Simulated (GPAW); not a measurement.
Entries from a set of simulations; values are calculated unless marked as measured.

### Work function of MoSi2N4 monolayer at several levels

The cell holds 7 atoms: 4 N, 2 Si and 1 Mo. Cell: a = 2.874 Å, b = 2.874 Å, c = 21.133 Å, α = 90.0°, β = 90.0°, γ = 120.0°. Vacuum lies along c.

| Item | Value |
| --- | --- |
| method | GPAW, PAW setups; slab in vacuum (and 2 further levels or steps) |
| program | GPAW 26.7.0 |
| settings of one run | mode pw, cutoff 500 eV, PBE, k mesh (12, 12), fermi-dirac smearing, smearing width 0.05 eV, nbands 200, dipole on, probe 4.8 Å, vac 7 Å |
| cost | 9 runs, 21 min in all on 1 thread of Arm Neoverse V2, shared host (the runs of this entry) |
| notes | Work functions of a gapped slab move with the place of the Fermi level in the gap; over the runs without a planted fault the highest filled level on the mesh lies 5.49 (RPBE) to 6.17 eV (vdW-DF2) under the upper vacuum level. The layer’s cell and atoms come from the relaxation; spin-orbit coupling and temperature are left out. |
| work function, upper and lower face (Fermi level placed in the gap by the smearing) | 4.455 and 4.464 eV |
| ionisation energy from the upper face (highest filled level on the mesh) | 5.63 eV |
| electron affinity from the upper face (lowest empty Kohn-Sham level on the mesh) | 3.46 eV |
| dipole along the normal | 3.5e-4 e Å |

With plane waves and PBE the ionisation energy from the upper face is 5.63 eV and the Kohn-Sham electron affinity 3.46 eV. The levels nearest the Fermi level on the mesh lie 2.17 eV apart, so the slab is gapped there: the smearing puts the Fermi level inside the gap, and from either face the ionisation energy is the work function plus 1.2 eV. Both are Kohn-Sham levels on the mesh, and semilocal gaps are too small, so the affinity tends to come out too large and the ionisation energy too small.

[Hosts, paths, dates, database ids (printed as entryN), source tags and the programs' standing remarks are cut or masked in the printed files.]
